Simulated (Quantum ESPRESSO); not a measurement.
# Carriers in CdH2 (invented, CdI2 type), part 2 of 6

Wanted: the gap, valleys, effective masses and constant-relaxation-time transport of CdH2 (invented, CdI2 type).

Quantum ESPRESSO 7.5; DFT PBE, scalar-relativistic, plane waves, SG15 norm-conserving pseudopotentials.

So far, gap on the ground-state mesh (eV): step 2 (a first look on a coarse mesh) 1.66.

## (3) Relaxation

Band edges move by tens of meV for each per cent of volume, so cell and ions are relaxed before anything is read from the bands.

Input file relax.in:

```
 &control
    calculation='vc-relax',
    prefix='x',
    outdir='./tmp',
    pseudo_dir='./pseudo',
    tprnfor=.true.,
    tstress=.true.,
    forc_conv_thr=2.0d-05,
    etot_conv_thr=1.0d-07,
    nstep=40,
 /
 &system
    ibrav=0,
    nat=3,
    ntyp=2,
    ecutwfc=60.0,
    occupations='fixed',
    nbnd=13,
 /
 &electrons
    conv_thr=1.0d-11,
    mixing_beta=0.7,
    electron_maxstep=100,
 /
 &ions
 /
 &cell
    press_conv_thr=0.1,
 /
ATOMIC_SPECIES
 Cd    112.4140  Cd.upf
 H       1.0080  H.upf
CELL_PARAMETERS angstrom
     3.323400575    0.000000000    0.000000000
    -1.661700287    2.878149325    0.000000000
     0.000000000    0.000000000    5.613550000
ATOMIC_POSITIONS crystal
 Cd     0.000000000   0.000000000   0.000000000
 H      0.333333333   0.666666667   0.241696000
 H      0.666666667   0.333333333   0.758304000
K_POINTS automatic
 9 9 4 0 0 0
```

Run with:

```
OMP_NUM_THREADS=1 mpirun -n 4 pw.x -nk 4 -in relax.in > relax.out
```

The log of the run:

```text
[banner, memory and clock lines left out]
Program PWSCF v.7.5

     Message from routine setup:
     using ibrav=0 with symmetry is DISCOURAGED, use correct ibrav instead

     G-vector sticks info

     bravais-lattice index     =            0
     lattice parameter (alat)  =       6.2803  a.u.
     unit-cell volume          =     362.3516 (a.u.)^3
     number of atoms/cell      =            3
     number of atomic types    =            2
     number of electrons       =        22.00
     number of Kohn-Sham states=           13
     kinetic-energy cutoff     =      60.0000  Ry
     charge density cutoff     =     240.0000  Ry
     scf convergence threshold =      1.0E-11
     mixing beta               =       0.7000
     number of iterations used =            8  plain     mixing
     energy convergence thresh.=      1.0E-07
     force convergence thresh. =      2.0E-05
     press convergence thresh. =      1.0E-01
     Exchange-correlation= PBE
                           (   1   4   3   4   0   0   0)
     nstep                     =           40

     celldm(1)=   6.280317  celldm(2)=   0.000000  celldm(3)=   0.000000
     celldm(4)=   0.000000  celldm(5)=   0.000000  celldm(6)=   0.000000

     crystal axes: (cart. coord. in units of alat)
               a(1) = (   1.000000   0.000000   0.000000 )
               a(2) = (  -0.500000   0.866025   0.000000 )
               a(3) = (   0.000000   0.000000   1.689098 )

     reciprocal axes: (cart. coord. in units 2 pi/alat)
               b(1) = (  1.000000  0.577350 -0.000000 )
               b(2) = (  0.000000  1.154701  0.000000 )
               b(3) = (  0.000000 -0.000000  0.592032 )

     PseudoPot. # 1 for Cd read from file:
     ./pseudo/Cd.upf
     Pseudo is Norm-conserving, Zval = 20.0
     Using radial grid of  602 points,  6 beta functions with:
                l(1) =   0
                l(2) =   0
                l(3) =   1
                l(4) =   1
                l(5) =   2
                l(6) =   2

     PseudoPot. # 2 for H  read from file:
     ./pseudo/H.upf
     Pseudo is Norm-conserving, Zval =  1.0
     Using radial grid of  602 points,  2 beta functions with:
                l(1) =   0
                l(2) =   0

     atomic species   valence    mass     pseudopotential
     Cd               20.00   112.41400     Cd( 1.00)
     H                 1.00     1.00800     H ( 1.00)

     12 Sym. Ops., with inversion, found

   Cartesian axes

     site n.     atom                  positions (alat units)
         1        Cd     tau(   1) = (   0.0000000   0.0000000   0.0000000  )
         2        H      tau(   2) = (  -0.0000000   0.5773503   0.4082483  )
         3        H      tau(   3) = (   0.5000000   0.2886751   1.2808499  )

     number of k points=    43
                       cart. coord. in units 2pi/alat
        k(    1) = (   0.0000000   0.0000000   0.0000000), wk =   0.0061728
        k(    2) = (   0.0000000   0.0000000   0.1480080), wk =   0.0123457
        k(    3) = (   0.0000000   0.0000000  -0.2960159), wk =   0.0061728
        k(    4) = (   0.0000000   0.1283001   0.0000000), wk =   0.0370370
        k(    5) = (   0.0000000   0.1283001   0.1480080), wk =   0.0370370
        k(    6) = (   0.0000000   0.1283001  -0.2960159), wk =   0.0370370
        k(    7) = (   0.0000000   0.2566001   0.0000000), wk =   0.0370370
        k(    8) = (   0.0000000   0.2566001   0.1480080), wk =   0.0370370
        k(    9) = (   0.0000000   0.2566001  -0.2960159), wk =   0.0370370
        k(   10) = (   0.0000000   0.3849002   0.0000000), wk =   0.0370370
        k(   11) = (   0.0000000   0.3849002   0.1480080), wk =   0.0370370
        k(   12) = (   0.0000000   0.3849002  -0.2960159), wk =   0.0370370
        k(   13) = (   0.0000000   0.5132002   0.0000000), wk =   0.0370370
        k(   14) = (   0.0000000   0.5132002   0.1480080), wk =   0.0370370
        k(   15) = (   0.0000000   0.5132002  -0.2960159), wk =   0.0370370
        k(   16) = (   0.1111111   0.1924501   0.0000000), wk =   0.0370370
[...]
Dense  grid:    22877 G-vectors     FFT dimensions: (  32,  32,  54)

     Initial potential from superposition of free atoms

     starting charge      21.9613, renormalised to      22.0000
     Starting wfcs are random

     per-process dynamical memory:    22.8 Mb

     Self-consistent Calculation

     iteration #  1     ecut=    60.00 Ry     beta= 0.70
     Davidson diagonalization with overlap
     ethr =  1.00E-02,  avg # of iterations =  9.9

     Threshold (ethr) on eigenvalues was too large:
     Diagonalizing with lowered threshold

     Davidson diagonalization with overlap
     ethr =  8.54E-04,  avg # of iterations =  1.1

     total energy              =    -313.00987531 Ry
     estimated scf accuracy    <       0.18331663 Ry

     iteration #  2     ecut=    60.00 Ry     beta= 0.70
     Davidson diagonalization with overlap
     ethr =  8.33E-04,  avg # of iterations =  2.2

     total energy              =    -313.06062381 Ry
     estimated scf accuracy    <       0.07330078 Ry

     iteration #  3     ecut=    60.00 Ry     beta= 0.70
     Davidson diagonalization with overlap
     ethr =  3.33E-04,  avg # of iterations =  2.0

     total energy              =    -313.07561387 Ry
     estimated scf accuracy    <       0.00044195 Ry

     iteration #  4     ecut=    60.00 Ry     beta= 0.70
     Davidson diagonalization with overlap
     ethr =  2.01E-06,  avg # of iterations =  4.0

     total energy              =    -313.07582306 Ry
     estimated scf accuracy    <       0.00007088 Ry

     iteration #  5     ecut=    60.00 Ry     beta= 0.70
     Davidson diagonalization with overlap
     ethr =  3.22E-07,  avg # of iterations =  2.0

     total energy              =    -313.07583463 Ry
     estimated scf accuracy    <       0.00000309 Ry

     iteration #  6     ecut=    60.00 Ry     beta= 0.70
     Davidson diagonalization with overlap
     ethr =  1.41E-08,  avg # of iterations =  2.0

     total energy              =    -313.07583518 Ry
     estimated scf accuracy    <       0.00000029 Ry

     iteration #  7     ecut=    60.00 Ry     beta= 0.70
     Davidson diagonalization with overlap
     ethr =  1.32E-09,  avg # of iterations =  2.0

     total energy              =    -313.07583524 Ry
     estimated scf accuracy    <          7.3E-09 Ry

     iteration #  8     ecut=    60.00 Ry     beta= 0.70
     Davidson diagonalization with overlap
     ethr =  3.30E-11,  avg # of iterations =  2.0

     total energy              =    -313.07583524 Ry
     estimated scf accuracy    <          1.0E-10 Ry

[...]
k(   38) = (  -0.0000000   0.2690453  -0.1611337), wk =   0.0370370
        k(   39) = (  -0.0000000   0.4035679  -0.1611337), wk =   0.0370370
        k(   40) = (  -0.0000000   0.5380905  -0.1611337), wk =   0.0370370
        k(   41) = (  -0.1165000   0.3363066  -0.1611337), wk =   0.0740741
        k(   42) = (  -0.1165000   0.4708292  -0.1611337), wk =   0.0740741
        k(   43) = (  -0.2330000   0.5380905  -0.1611337), wk =   0.0740741

     Dense  grid:    19027 G-vectors     FFT dimensions: (  30,  30,  50)

     Initial potential from superposition of free atoms

     starting charge      21.9613, renormalised to      22.0000
     Starting wfcs are random

     per-process dynamical memory:    20.0 Mb

     Self-consistent Calculation

[...]
c_bands:  1 eigenvalues not converged
     c_bands:  1 eigenvalues not converged
     c_bands:  1 eigenvalues not converged
[...]
total energy              =    -313.11494455 Ry
[...]
iteration #  4     ecut=    60.00 Ry     beta= 0.70
     Davidson diagonalization with overlap
     ethr =  1.07E-06,  avg # of iterations =  2.6

     total energy              =    -313.11498374 Ry
     estimated scf accuracy    <       0.00001263 Ry

     iteration #  5     ecut=    60.00 Ry     beta= 0.70
     Davidson diagonalization with overlap
     ethr =  5.74E-08,  avg # of iterations =  2.0

     total energy              =    -313.11498639 Ry
     estimated scf accuracy    <       0.00000176 Ry

     iteration #  6     ecut=    60.00 Ry     beta= 0.70
     Davidson diagonalization with overlap
     ethr =  8.01E-09,  avg # of iterations =  2.0

     total energy              =    -313.11498657 Ry
     estimated scf accuracy    <       0.00000007 Ry

     iteration #  7     ecut=    60.00 Ry     beta= 0.70
     Davidson diagonalization with overlap
     ethr =  3.23E-10,  avg # of iterations =  2.0

     total energy              =    -313.11498660 Ry
     estimated scf accuracy    <          2.8E-09 Ry

     iteration #  8     ecut=    60.00 Ry     beta= 0.70
     Davidson diagonalization with overlap
     ethr =  1.29E-11,  avg # of iterations =  2.0

     total energy              =    -313.11498660 Ry
     estimated scf accuracy    <          3.0E-10 Ry

     iteration #  9     ecut=    60.00 Ry     beta= 0.70
     Davidson diagonalization with overlap
     ethr =  1.35E-12,  avg # of iterations =  2.0

     total energy              =    -313.11498660 Ry
     estimated scf accuracy    <          3.8E-11 Ry

     iteration # 10     ecut=    60.00 Ry     beta= 0.70
     Davidson diagonalization with overlap
     ethr =  1.75E-13,  avg # of iterations =  2.0

     total energy              =    -313.11498660 Ry
     estimated scf accuracy    <          6.5E-13 Ry

     iteration # 11     ecut=    60.00 Ry     beta= 0.70
     Davidson diagonalization with overlap
     ethr =  1.00E-13,  avg # of iterations =  1.0

     End of self-consistent calculation

[...]
k =-0.0000-0.0000 0.1611 (  2394 PWs)   bands (ev):

[...]
k = 0.0000 0.0000-0.3223 (  2412 PWs)   bands (ev):

[...]
k =-0.0000 0.1345 0.0000 (  2381 PWs)   bands (ev):

[...]
k =-0.0000 0.1345 0.1611 (  2392 PWs)   bands (ev):

[...]
k =-0.0000 0.2690 0.0000 (  2373 PWs)   bands (ev):

[...]
k =-0.0000 0.2690 0.1611 (  2372 PWs)   bands (ev):

[...]
k =-0.0000 0.4036 0.0000 (  2371 PWs)   bands (ev):

[...]
k =-0.0000 0.4036 0.1611 (  2376 PWs)   bands (ev):

[...]
k =-0.0000 0.5381 0.0000 (  2362 PWs)   bands (ev):

[...]
k =-0.0000 0.5381 0.1611 (  2375 PWs)   bands (ev):

[...]
k =-0.0000 0.5381-0.3223 (  2374 PWs)   bands (ev):

[...]
k = 0.1165 0.2018-0.3223 (  2380 PWs)   bands (ev):

[...]
k = 0.1165 0.3363-0.3223 (  2380 PWs)   bands (ev):

[...]
k = 0.1165 0.4708-0.3223 (  2372 PWs)   bands (ev):

[...]
k = 0.1165 0.6054 0.0000 (  2372 PWs)   bands (ev):

[...]
k = 0.1165 0.6054 0.1611 (  2374 PWs)   bands (ev):

[...]
k = 0.1165 0.6054-0.3223 (  2382 PWs)   bands (ev):

[...]
k = 0.2330 0.4036 0.0000 (  2377 PWs)   bands (ev):

[...]
k = 0.2330 0.4036 0.1611 (  2380 PWs)   bands (ev):

[...]
k = 0.2330 0.4036-0.3223 (  2376 PWs)   bands (ev):

[...]
k = 0.2330 0.5381 0.0000 (  2369 PWs)   bands (ev):

[...]
k = 0.2330 0.5381 0.1611 (  2371 PWs)   bands (ev):

[...]
k = 0.2330 0.5381-0.3223 (  2358 PWs)   bands (ev):

[...]
k = 0.3495 0.6054 0.0000 (  2400 PWs)   bands (ev):

[...]
k = 0.3495 0.6054 0.1611 (  2358 PWs)   bands (ev):

[...]
k = 0.3495 0.6054-0.3223 (  2358 PWs)   bands (ev):

   -96.3772 -57.4329 -57.4329 -57.4120  -2.7408  -2.7408  -2.2896  -2.2896
    -1.9952   4.1568   4.1568   7.1741  11.0444

          k =-0.0000 0.1345-0.1611 (  2392 PWs)   bands (ev):

   -96.3787 -57.4189 -57.4169 -57.4145  -3.0671  -2.5405  -2.3967  -2.0909
    -1.9867  -1.2896   2.7745  11.0661  14.0488

          k =-0.0000 0.2690-0.1611 (  2372 PWs)   bands (ev):

   -96.3783 -57.4259 -57.4187 -57.4138  -2.9390  -2.4850  -2.2950  -2.1888
    -2.0191  -0.8404   3.6731  11.1987  11.9925

          k =-0.0000 0.4036-0.1611 (  2376 PWs)   bands (ev):

   -96.3778 -57.4339 -57.4208 -57.4129  -3.1637  -2.5176  -2.1278  -2.0677
    -1.9274   0.1663   4.6888   9.1239  11.3205

          k =-0.0000 0.5381-0.1611 (  2375 PWs)   bands (ev):

   -96.3775 -57.4390 -57.4222 -57.4124  -3.3281  -2.6127  -2.0902  -1.9760
    -1.7571   1.5048   4.6680   8.3393   9.9461

          k =-0.1165 0.3363-0.1611 (  2383 PWs)   bands (ev):

   -96.3779 -57.4305 -57.4209 -57.4132  -2.9532  -2.5001  -2.3709  -2.0878
    -1.9843  -0.1844   4.3653  10.3808  11.2834

          k =-0.1165 0.4708-0.1611 (  2368 PWs)   bands (ev):

   -96.3775 -57.4365 -57.4232 -57.4125  -3.1722  -2.5433  -2.1890  -2.0851
    -1.8741   1.1379   4.9925   8.4696  10.4744

          k =-0.2330 0.5381-0.1611 (  2371 PWs)   bands (ev):

   -96.3773 -57.4363 -57.4278 -57.4121  -3.0074  -2.4713  -2.4229  -2.1428
    -1.9528   2.6061   4.8775   7.7912  10.2335

     highest occupied, lowest unoccupied level (ev):     5.2578    6.8923

!    total energy              =    -313.11498660 Ry
     estimated scf accuracy    <          3.3E-14 Ry

     The total energy is the sum of the following terms:
     one-electron contribution =    -259.34939701 Ry
     hartree contribution      =     128.38822198 Ry
     xc contribution           =     -29.07243607 Ry
     ewald contribution        =    -153.08137550 Ry

     convergence has been achieved in  11 iterations

     Forces acting on atoms (cartesian axes, Ry/au):

     atom    1 type  1   force =     0.00000000    0.00000000    0.00000000
     atom    2 type  2   force =     0.00000000   -0.00000000   -0.00000871
     atom    3 type  2   force =     0.00000000    0.00000000    0.00000871

     Total force =     0.000012     Total SCF correction =     0.000000

     Computing stress (Cartesian axis) and pressure

          total   stress  (Ry/bohr**3)                   (kbar)     P=       -0.72
  -0.00000444   0.00000000   0.00000000           -0.65        0.00        0.00
   0.00000000  -0.00000444   0.00000000            0.00       -0.65        0.00
   0.00000000   0.00000000  -0.00000591            0.00        0.00       -0.87

     XML data file, charge density, pseudopotentials, collected wavefunctions
```

Elapsed: 1.8 min, on 4 MPI ranks of Arm Neoverse V1, shared host; peak memory 0.08 GiB; 7.2 min of CPU time.

Relaxation path (22 of 29):

| step | energy less that of the first step (eV) | largest force (eV/Å) | volume (Å³) |
| --- | --- | --- | --- |
| 1 | 0.0000 | 1.0549 | 53.69 |
| 2 | -0.1434 | 0.9552 | 51.57 |
| 4 | -0.4795 | 0.4247 | 44.33 |
| 5 | -0.5084 | 0.1188 | 41.73 |
| 6 | -0.5145 | 0.1461 | 42.14 |
| 8 | -0.5330 | 0.0998 | 42.75 |
| 9 | -0.5372 | 0.0330 | 42.82 |
| 10 | -0.5373 | 0.0170 | 42.74 |
| 12 | -0.5374 | 0.0082 | 42.68 |
| 13 | -0.5374 | 0.0075 | 42.69 |
| 14 | -0.5374 | 0.0068 | 42.69 |
| 16 | -0.5374 | 0.0052 | 42.73 |
| 17 | -0.5375 | 0.0042 | 42.77 |
| 18 | -0.5375 | 0.0029 | 42.83 |
| 20 | -0.5378 | 0.0006 | 43.08 |
| 21 | -0.5379 | 0.0031 | 43.31 |
| 22 | -0.5381 | 0.0059 | 43.66 |
| 24 | -0.5383 | 0.0083 | 44.64 |
| 25 | -0.5384 | 0.0054 | 44.84 |
| 26 | -0.5384 | 0.0014 | 44.95 |
| 28 | -0.5384 | 0.0001 | 44.86 |
| 29 | -0.5327 | 0.0002 | 44.86 |

| conventional cell, symmetrised | before | after | change |
| --- | --- | --- | --- |
| a (Å) | 3.323 | 3.170 | -4.6 % |
| b (Å) | 3.323 | 3.170 | -4.6 % |
| c (Å) | 5.614 | 5.156 | -8.1 % |
| volume (Å³/atom) | 17.90 | 14.95 | -16.4 % |

The atoms that moved most (Å, as changes of fractional coordinates times the final cell):

| atom | dx | dy | dz | length |
| --- | --- | --- | --- | --- |
| H2 | 0.000 | 0.000 | -0.227 | 0.227 |
| H3 | 0.000 | 0.000 | 0.227 | 0.227 |

Final coordinates:

```cif
data_structure
_symmetry_space_group_name_H-M 'P 1'
_symmetry_Int_Tables_number 1
_cell_length_a 3.1697
_cell_length_b 3.1697
_cell_length_c 5.1563
_cell_angle_alpha 90.000
_cell_angle_beta 90.000
_cell_angle_gamma 120.000
_cell_volume 44.86
loop_
_atom_site_label
_atom_site_type_symbol
_atom_site_fract_x
_atom_site_fract_y
_atom_site_fract_z
_atom_site_occupancy
Cd1 Cd 0.00000 0.00000 0.00000 1
H2 H 0.33333 0.66667 0.19768 1
H3 H 0.66667 0.33333 0.80232 1
```

Numbers from this step:

```yaml
free_energy: -4260.1464 eV
energy_per_atom: -1420.0488 eV
volume_per_atom: 14.95 Å³
pressure: -0.07233 GPa
gap_on_the_ground_state_mesh: 1.635 eV
```

The relaxation ends with a largest force of 2.2e-4 eV/Å.

[end of part 2 of 6]

[Launcher and loader lines and one remark on files are left out of these logs.]

[Logs are printed without paths, hosts, clocks, repeated set-up lines and the standing remarks that a program may print on its own settings, such as how far it seeks lower states.]

[Hosts, paths, dates, database ids (printed as entryN), source tags and the programs' standing remarks are cut or masked in the printed files.]
